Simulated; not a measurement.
# linear Ta chain: one chain at several levels of theory, part 2 of 4

Wanted: the relaxed geometry and the open channels of the linear Ta chain, by several methods.

DFT PBE, plane waves, PAW; relaxation of a chain's period (the session's first sound run).

So far. Step 2 (The relaxed wire, level PBE, cutoff 420 eV): The cell's length comes to 2.424 Å with an absolute moment of 1.14 μB a cell. That is -23 % against the start, more than a small adjustment.

**3. The wire at its relaxed period, level PBE, cutoff 420 eV**

This step: DFT PBE, plane waves, PAW; channels and complex bands of a perfect chain.

At the relaxed period the Bloch states of the perfect chain are found at each energy: those that move forward count the open channels, and those that decay describe how a disturbance dies away inside the wire itself. An energy step of 0.035 eV is under the 0.039 eV that the program asks for its thermal average at 300 K.

input.yaml reads:

```yaml
crystal:
  lattice:
    - [7.5, 0.0, 0.0]
    - [0.0, 7.5, 0.0]
    - [0.0, 0.0, 2.4236265833]
  atoms:
    - { symbol: Ta, position: [0.5, 0.5, 0.0], spin: 0.49 }
magnetization:
  spin_polarized: true
kpoints:
  mp_grid: { grid: [1, 1, 34] }
  band_path: { path: ["Γ", Z], npoints: 60 }
scf:
  occupations: { method: fermi_dirac, width: 0.05 }
hamiltonian:
  xc: pbe
output:
  transmission:
    e_range: [-2, 2]
    de: 0.035
    kmesh: [1, 1]
    reduced_basis: true
    leads: [[0, 0]]
  dos: { projected: true, e_range: [-6, 4] }
  write_potential: true
  write_density: true
  volumetric_format: npy
  elf: true
```

Launch:

```console
> dft run input.yaml --threads 4 --pin off --max-ram 8192MiB --backend cpu --events-out ev --progress --plain --runs-dir out
```

Numbers of over 12 decimals in the logs are rounded to 6 here.

The program printed:

```text
[...]
Crystal: 1 atoms, lattice volume = 136.329 Å³
Basis set: ecut = 420 eV, 2633 PW (Γ)
Bands: 11, of which v1, the nominal top of the filled ones, is band 7 counted from 1 (6 counted from 0)
Symmetry: 16 space group operations
[...]
k-points: 18 of 34
[...]
Starting moments: Σ|m| = 0.49 μB on 1 of 1 site
[...]
SCF iter   1: F=—  HF=-9926.858403 eV  |F-HF|=—  |Δ(HF+E_count)|=         —  Δρ=1.64e-2 (↑1.30e-2 ↓1.64e-2)  dr2=1.80e0  dr2_m=4.85e-3  M=0.537 μB ∫|m|=0.537 μB  β_m=0.30  ethr=3.10e-3  ⟨swp⟩=6.1  Hψ=2549  notcnv=0
[...]
SCF iter  13: F=-9927.136801 eV  HF=-9927.136801 eV  |F-HF|=1.31e-10  |Δ(HF+E_count)|=   4.18e-9  Δρ=4.12e-7 (↑4.12e-7 ↓2.18e-7)  dr2=1.47e-10  dr2_m=6.38e-11  M=0.911 μB ∫|m|=0.912 μB  ethr=9.44e-12  ⟨swp⟩=2.8  Hψ=1590  notcnv=0
SCF 1 converged in 13 iterations: F = -9927.136801 eV  dr2 = 1.47e-10
[...]
transmission: 6 of 36 steps passed
transmission: 9 of 36 steps passed
[...]
transmission: 36 of 36 steps passed
WARN: The output density's exchange-correlation potential varies sharply where the density is thin. Do not read a vacuum level from v_tot or v_xc, or from such a field of the output density. On a cell that repeats whose density bears no net charge and no dipole along the vacuum's axis use v_es (v_loc + v_h of the components); under efield.dipole_correction with no amplitude use v_es + v_field, which holds any externa [...]
NSCF: frozen V_eff on 61 k-points
SCF converged after 13 iterations
Magnetization: 0.9113 μB (6.9556 up, 6.0444 down)
Absolute magnetization: 0.9123 μB (∫|ρ↑−ρ↓|, with the PAW one-centre terms)
[...]
Per-site moments (μB) at R_I (Å): [(0.392085, 0.999746)]
Free energy (F): -9927.136801 eV
[...]
Internal energy: -9927.118900 eV  (E = F + TS)
E sigma→0 (E₀):  -9927.127851 eV
Entropy (-TS):   -0.017901 eV (-17.901 meV/atom)
Fermi energy:    -0.841107 eV
[...]
--- Band table (eV; the first three rows and the last of 36) ---
  k-point 0 ↑: bands = [... 3 lower, -33.6714, -5.2710, -2.7964, -1.4681, -1.4390, 0.5519, 0.5519, 2.7516]
  k-point 1 ↑: bands = [... 3 lower, -33.7017, -5.2025, -2.7642, -1.4531, -1.4243, 0.5409, 0.5409, 2.7729]
  k-point 2 ↑: bands = [... 3 lower, -33.7909, -5.0018, -2.6654, -1.4083, -1.3803, 0.5033, 0.5033, 2.8365]
  k-point 17 ↓: bands = [... 3 lower, -35.0665, -2.9322, -2.9322, 1.5396, 1.5570, 1.6035, 3.9243, 7.5855]
--- Transmission ---
  basis      : 497 plane waves across, 3 finite elements along
  points     : 1, standing for a mesh of 1 x 1
  filling    : by the input's occupations and mesh, since the crystals that have channels conduct as metals do. If one of these is a semiconductor, that mesh has misplaced its level
  energies   : 115 from -2.000000 to 1.990000 eV about the Fermi level, 0.035000 eV apart; the leads are filled to 0.000000 eV, and channels, transmission and decay are at -0.005000 eV
  crystal 0  : Ta1, at the sites [0, 0], period 2.4236 Å: whole cells are its period
    offset         : up to 0.0000 Å between an atom of the period and one for which it stands
    filled         : 15.8 meV under the level at which it is neutral
    channels       : 6.000000e0 up, 4.000000e0 down
    conductance    : 7.1279e14 S/m² at 300 K; may be off by some 0.0 % by where its bands' edges are placed, 1.5 % from the distance to neutral
```

It took 20 s on 4 threads of Arm Neoverse V2, shared host; peak memory 0.46 GiB.

In the SCF lines HF is the Harris–Foulkes energy and dr2 the Hartree energy of the density residual, in eV; the loop may stop once dr2 is under the threshold and the program's other checks hold. Hψ counts applications of the Hamiltonian.

Numbers from this step:

| Quantity | Value |
| --- | --- |
| energy at zero smearing | -9927.1279 eV |
| total moment | 0.9113 μB |
| absolute moment | 0.9123 μB |
| channels at the energy nearest the Fermi level, spin up | 6 |
| channels at the energy nearest the Fermi level, spin down | 4 |
| conductance of the lead as this run defines it | 5.175 G₀ |
| band gap | 0 eV |

Open channels of the lead against energy, zero at the Fermi level:

```
energy (eV)  spin up  spin down
     -2.000        3          3
     -1.895        4          3
     -1.790        4          3
     -1.685        4          3
     -1.615        4          3
     -1.510        4          3
     -1.405        4          4
     -1.300        4          4
     -1.195        4          4
     -1.090        4          4
     -0.985        4          4
     -0.915        4          4
     -0.810        4          4
     -0.705        4          4
     -0.600        5          4
     -0.495        6          4
     -0.390        6          4
     -0.285        6          4
     -0.215        6          4
     -0.110        6          4
     -0.005        6          4
      0.100        6          5
      0.205        6          6
      0.310        6          6
      0.415        6          6
      0.485        6          6
      0.590        6          6
      0.695        6          6
      0.800        6          6
      0.905        6          6
      1.010        6          6
      1.115        6          6
      1.185        6          6
      1.290        6          6
      1.395        4          6
      1.500        4          6
      1.605        4          6
      1.710        1          6
      1.815        1          6
      1.885        1          4
```

Spin up; the slowest values at each energy, most degenerate partners merged, listed up to 1.5 1/Å. The Im kz of the slowest decaying states by energy, zero at the Fermi level:

```
energy (eV)  decay 1 (Å⁻¹)  decay 2 (Å⁻¹)  decay 3 (Å⁻¹)  decay 4 (Å⁻¹)
     -2.000         0.0906          0.700          0.712           1.12
     -1.790          0.647          0.660           1.09           1.20
     -1.615          0.599          0.612           1.07           1.18
     -1.405          0.535          0.549           1.04           1.16
     -1.195          0.460          0.475           1.01           1.13
     -0.985          0.367          0.385          0.985           1.11
     -0.810          0.264          0.287          0.960           1.09
     -0.600         0.0284          0.928           1.06           1.25
     -0.390          0.894           1.04           1.23           1.37
     -0.215          0.865           1.01           1.21           1.35
     -0.005          0.829          0.985           1.18           1.33
      0.205          0.789          0.956           1.16           1.31
      0.415          0.747          0.926           1.13           1.29
      0.590          0.709          0.900           1.11           1.27
      0.800          0.658          0.869           1.08           1.25
      1.010          0.598          0.836           1.06           1.23
      1.185          0.537          0.807           1.03           1.21
      1.395         0.0335          0.424          0.771           1.00
      1.605          0.326          0.734          0.974           1.16
      1.815          0.103          0.176          0.188          0.350
```

Spin down; the slowest values at each energy, most degenerate partners merged, listed up to 1.5 1/Å. Im kz of the slowest decaying states against energy, zero at the Fermi level:

```
energy (eV)  decay 1 (Å⁻¹)  decay 2 (Å⁻¹)  decay 3 (Å⁻¹)  decay 4 (Å⁻¹)
     -2.000          0.351          0.829          0.854           1.17
     -1.790          0.276          0.787          0.814           1.14
     -1.615          0.197          0.751          0.778           1.12
     -1.405          0.704          0.733           1.10           1.18
     -1.195          0.653          0.684           1.07           1.16
     -0.985          0.597          0.630           1.04           1.13
     -0.810          0.545          0.580           1.02           1.11
     -0.600          0.473          0.513          0.987           1.09
     -0.390          0.387          0.434          0.957           1.06
     -0.215          0.294          0.353          0.930           1.04
     -0.005         0.0916          0.215          0.898           1.01
      0.205          0.863          0.982           1.18           1.33
      0.415          0.826          0.953           1.16           1.31
      0.590          0.794          0.929           1.14           1.29
      0.800          0.753          0.898           1.11           1.27
      1.010          0.708          0.866           1.08           1.25
      1.185          0.667          0.839           1.06           1.23
      1.395          0.610          0.805           1.03           1.21
      1.605          0.541          0.769           1.00           1.19
      1.815          0.437          0.731          0.974           1.16
```

Electronic bands along the path, in eV, zero at the Fermi level:

```
  point   up 6   up 7   up 8  up 9  down 5  down 6  down 7  down 8
      Γ  -1.96  -0.63  -0.60  1.39   -4.21   -1.42    0.02    0.12
halfway  -0.34  -0.34   0.36  0.37   -0.86    0.04    0.04    1.03
      Z  -2.45   1.62   1.65  1.67   -2.09   -2.09    2.38    2.40
```

Site moment by atom:

```
atom  site moment (μB)
 Ta1             0.392
```

Spin density in the ca plane at fractional y = 0.500, with atoms of Ta within 0.2 Å of it.

Ten even steps from '_' (0.00 e/Å³) to '@' (0.14 e/Å³), each cell a mean:
```
__________________________
__________________________
__________________________
__________________________
__________________________
__________________________
..........________........
----::::............::::--
****==--::........::--==**
@@%%**--::..____..::--**%%
++++--::..________..::--++
----::..____________..::--
====--..____________..--==
@@%%++--....____....--++%%
%%##++--::........::--++##
==----::............::----
::........................
..________________________
__________________________
__________________________
__________________________
__________________________
__________________________
__________________________
```
Columns run along c (2.4 Å), rows up along a (7.5 Å). Atoms in or near the plane, at fractional coordinates: Ta at (0.00, 0.50).

ELF in the ca plane at fractional y = 0.500, with atoms of Ta within 0.2 Å of it. It is the smooth field of the valence electrons, not physical close to the nuclei.

Values, 24 rows by 13 columns, each cell a mean:
```
0.04 0.04 0.03 0.03 0.02 0.02 0.02 0.02 0.02 0.02 0.03 0.03 0.04
0.06 0.06 0.06 0.05 0.05 0.05 0.04 0.04 0.05 0.05 0.05 0.06 0.06
0.10 0.10 0.10 0.10 0.10 0.11 0.11 0.11 0.11 0.10 0.10 0.10 0.10
0.13 0.14 0.15 0.17 0.19 0.21 0.22 0.22 0.21 0.19 0.17 0.15 0.14
0.18 0.18 0.21 0.25 0.30 0.34 0.37 0.37 0.34 0.30 0.25 0.21 0.18
0.20 0.21 0.25 0.32 0.40 0.47 0.51 0.51 0.47 0.40 0.32 0.25 0.21
0.17 0.19 0.24 0.32 0.43 0.53 0.59 0.59 0.53 0.43 0.32 0.24 0.19
0.14 0.15 0.19 0.26 0.38 0.50 0.58 0.58 0.50 0.38 0.26 0.19 0.15
0.33 0.32 0.29 0.27 0.31 0.41 0.51 0.51 0.41 0.31 0.27 0.29 0.32
0.68 0.67 0.62 0.50 0.37 0.34 0.40 0.40 0.34 0.37 0.50 0.62 0.67
0.45 0.54 0.67 0.68 0.53 0.35 0.31 0.31 0.35 0.53 0.68 0.67 0.54
0.05 0.17 0.51 0.68 0.59 0.37 0.28 0.28 0.37 0.59 0.68 0.51 0.17
0.28 0.40 0.62 0.69 0.56 0.36 0.30 0.30 0.36 0.56 0.69 0.62 0.40
0.67 0.69 0.69 0.60 0.44 0.33 0.36 0.36 0.33 0.44 0.60 0.69 0.69
0.48 0.46 0.40 0.33 0.31 0.38 0.47 0.47 0.38 0.31 0.33 0.40 0.46
0.17 0.17 0.19 0.25 0.35 0.48 0.56 0.56 0.48 0.35 0.25 0.19 0.17
0.15 0.17 0.22 0.31 0.42 0.53 0.60 0.60 0.53 0.42 0.31 0.22 0.17
0.20 0.21 0.26 0.33 0.42 0.50 0.54 0.54 0.50 0.42 0.33 0.26 0.21
0.19 0.20 0.23 0.28 0.34 0.40 0.43 0.43 0.40 0.34 0.28 0.23 0.20
0.15 0.15 0.17 0.20 0.23 0.25 0.27 0.27 0.25 0.23 0.20 0.17 0.15
0.11 0.11 0.12 0.12 0.13 0.14 0.15 0.15 0.14 0.13 0.12 0.12 0.11
0.07 0.07 0.07 0.07 0.07 0.06 0.06 0.06 0.06 0.07 0.07 0.07 0.07
0.05 0.05 0.04 0.03 0.03 0.03 0.02 0.02 0.03 0.03 0.03 0.04 0.05
0.04 0.03 0.03 0.02 0.02 0.01 0.01 0.01 0.01 0.02 0.02 0.03 0.03
```
Columns run along c (2.4 Å), rows up along a (7.5 Å). Atoms in or near the plane, at fractional coordinates: Ta at (0.00, 0.50).

Electrostatic potential energy in the ca plane at fractional y = 0.500, with atoms of Ta within 0.2 Å of it. With pseudopotentials it is smooth inside the atoms' cores, unlike the true potential.

Values in eV, 24 rows by 13 columns, each cell a mean:
```
  3   3   3   3   3   3   3   3   3   3   3   3   3
  3   3   3   3   3   3   3   3   3   3   3   3   3
  3   3   3   3   3   3   3   3   3   3   3   3   3
  3   3   3   3   3   3   3   3   3   3   3   3   3
  3   3   3   3   3   3   3   3   3   3   3   3   3
  2   2   2   2   2   3   3   3   3   2   2   2   2
  0   0   0   1   1   2   2   2   2   1   1   0   0
 -6  -5  -4  -3  -1   0   1   1   0  -1  -3  -4  -5
-19 -17 -14 -10  -6  -3  -2  -2  -3  -6 -10 -14 -17
-41 -39 -32 -24 -15  -8  -5  -5  -8 -15 -24 -32 -39
-66 -65 -56 -40 -27 -16 -10 -10 -16 -27 -40 -56 -65
-68 -68 -68 -50 -32 -20 -12 -12 -20 -32 -50 -68 -68
-68 -68 -63 -45 -29 -18 -11 -11 -18 -29 -45 -63 -68
-53 -50 -41 -30 -20 -11  -7  -7 -11 -20 -30 -41 -50
-26 -24 -20 -14  -9  -5  -3  -3  -5  -9 -14 -20 -24
 -9  -8  -7  -4  -2  -1   0   0  -1  -2  -4  -7  -8
 -2  -2  -1   0   1   1   2   2   1   1   0  -1  -2
  1   1   1   2   2   2   3   3   2   2   2   1   1
  2   2   2   3   3   3   3   3   3   3   3   2   2
  3   3   3   3   3   3   3   3   3   3   3   3   3
  3   3   3   3   3   3   3   3   3   3   3   3   3
  3   3   3   3   3   3   3   3   3   3   3   3   3
  3   3   3   3   3   3   3   3   3   3   3   3   3
  3   3   3   3   3   3   3   3   3   3   3   3   3
```
Columns run along c (2.4 Å; values clipped at the 3rd and 97th percentile), rows up along a (7.5 Å). Atoms in or near the plane, at fractional coordinates: Ta at (0.00, 0.50).

By hand: the program gives 7.1279 × 10^14 S/m² over the cell's cross-section of 56.25 Å² = 5.625 × 10^-19 m², so one cell conducts 4.009 × 10^-4 S. Divided by G0 = 2e²/h = 7.748 × 10^-5 S this is 5.17 G0, a resistance of 2.49 kΩ.

At the computed energy nearest the Fermi level there are 6 spin-up and 4 spin-down channels, and the thermal average gives 5.17 G₀. The absolute moment is 0.91 μB here against 1.14 μB at the end of the relaxation, so the two runs did not end in the same magnetic state.

**4. Relaxing the period**

This step: DFT RPBE, plane waves, PAW; relaxation of a chain's period.

The relaxation is repeated under another functional. RPBE strengthens the exchange enhancement and tends to longer, weaker bonds than PBE.

input.yaml, the sections that differ from step 3:

```yaml
crystal:
  lattice:
    - [7.5, 0.0, 0.0]
    - [0.0, 7.5, 0.0]
    - [0.0, 0.0, 3.162]
  atoms:
    - { symbol: Ta, position: [0.5, 0.5, 0.0], spin: 2.0 }
kpoints:
  mp_grid: { grid: [1, 1, 26] }
hamiltonian:
  xc: rpbe
relax:
  cell: { fix: [a, b, alpha, beta, gamma] }
  max_steps: 60
# magnetization, scf: as in step 3
# output: removed
```

The program printed:

```text
[...]
Crystal: 1 atoms, lattice volume = 177.862 Å³
Basis set: ecut = 420 eV, 3507 PW (Γ), exchange–correlation on 108×108×48 points (8 copies of the dense FFT grid, shifted against one another)
Bands: 12, of which v1, the nominal top of the filled ones, is band 7 counted from 1 (6 counted from 0)
Symmetry: 16 space group operations
[...]
-0.278353       0.000000       0.000000
        0.000000      -0.278353       0.000000
        0.000000       0.000000      -0.006643
  P = ⅓ Tr σ = -0.1878 GPa (-1.878 kbar)
--- Relaxed structure (8 steps of the walk, 8 accepted, 1 SCFs on fresh bases) ---
[...]
cell:  # Å, volume = 137.4391 Å³
    - [7.5, 0.0, 0.0]
    - [0.0, 7.5, 0.0]
    - [0.0, 0.0, 2.443361]
  atoms:
    - { symbol: Ta, position: [0.5, 0.5, 0.0] }
[key lines of the parts left out:]
SCF converged after 6 iterations
Magnetization: 1.1829 μB (7.0915 up, 5.9085 down)
Free energy (F): -9939.958067 eV
Fermi energy:    -0.780671 eV
```

Run time: 11 s. Hardware: 4 threads; peak memory 0.42 GiB; 38 s of CPU time.

Relaxation path:

```
step  energy less that of the first step (eV)  largest force component (eV/Å)  pressure (GPa)  volume (Å³)
   1                                   0.0000                          0.0000           -1.27       177.86
   2                                  -0.1596                          0.0000           -0.91       169.19
   3                                  -0.3444                          0.0000           -1.67       160.52
   4                                  -0.6321                          0.0000           -1.97       151.85
   5                                  -0.8700                          0.0000           -1.23       143.18
   6                                  -0.9126                          0.0000            0.54       134.51
   7                                  -0.9318                          0.0000           -0.13       137.21
   8                                  -0.9319                          0.0000           -0.18       137.44
  9*                                  -0.9315                          0.0000           -0.19       137.44
```

Relaxation steps marked * repeat the geometry before them on a plane-wave basis chosen anew for their cell, so energy and pressure can jump there.

```
cell as run  before  after   change
      c (Å)   3.162  2.443  -22.7 %
```

Final coordinates:

```
Ta
1.0
     7.50000    0.00000    0.00000
     0.00000    7.50000    0.00000
     0.00000    0.00000    2.44336
Ta
1
Direct
  0.50000 0.50000 0.00000
```

The cell's length comes to 2.443 Å, +0.8 % against the first run, with an absolute moment of 1.18 μB a cell. That is -23 % against the start, more than a small adjustment.

The cell shrank by 22.7 % in its periodic edges.

**5. Bands of the perfect wire, level RPBE, cutoff 420 eV**

This step: DFT RPBE, plane waves, PAW; channels and complex bands of a perfect chain.

The channels are counted again under RPBE, at the period that it gave.

input.yaml, the sections that differ from step 4:

```yaml
crystal:
  lattice:
    - [7.5, 0.0, 0.0]
    - [0.0, 7.5, 0.0]
    - [0.0, 0.0, 2.4433613688]
  atoms:
    - { symbol: Ta, position: [0.5, 0.5, 0.0], spin: 0.51 }
kpoints:
  mp_grid: { grid: [1, 1, 33] }
  band_path: { path: ["Γ", Z], npoints: 60 }
output:
  transmission:
    e_range: [-2, 2]
    de: 0.035
    kmesh: [1, 1]
    reduced_basis: true
    leads: [[0, 0]]
  dos: { projected: true, e_range: [-6, 4] }
# magnetization, scf, hamiltonian: as in step 4
# relax: removed
```

The program printed:

```text
[...]
Crystal: 1 atoms, lattice volume = 137.439 Å³
Basis set: ecut = 420 eV, 2665 PW (Γ)
Bands: 11, of which v1, the nominal top of the filled ones, is band 7 counted from 1 (6 counted from 0)
Symmetry: 16 space group operations
[...]
k-points: 17 of 33
[...]
Starting moments: Σ|m| = 0.51 μB on 1 of 1 site
[...]
--- Transmission ---
  basis      : 497 plane waves across, 4 finite elements along
  points     : 1, standing for a mesh of 1 x 1
[...]
crystal 0  : Ta1, at the sites [0, 0], period 2.4434 Å: whole cells are its period
[...]
filled         : 35.1 meV over the level at which it is neutral
    channels       : 6.000000e0 up, 4.000000e0 down
[...]
[key lines of the parts left out:]
SCF converged after 12 iterations
Magnetization: 1.1628 μB (7.0814 up, 5.9186 down)
Free energy (F): -9939.954257 eV
Fermi energy:    -0.709211 eV
```

Run time: 25 s. Hardware: 4 threads; peak memory 0.53 GiB.

At the computed energy nearest the Fermi level there are 6 spin-up and 4 spin-down channels, and the thermal average gives 5.00 G₀.

(Part 2 of 4 ends here.)

[Logs are printed without paths, hosts, clocks, repeated set-up lines and the standing remarks that a program may print on its own settings, such as how far it seeks lower states.]

[Hosts, paths, dates, database ids (printed as entryN), source tags and the programs' standing remarks are cut or masked in the printed files.]
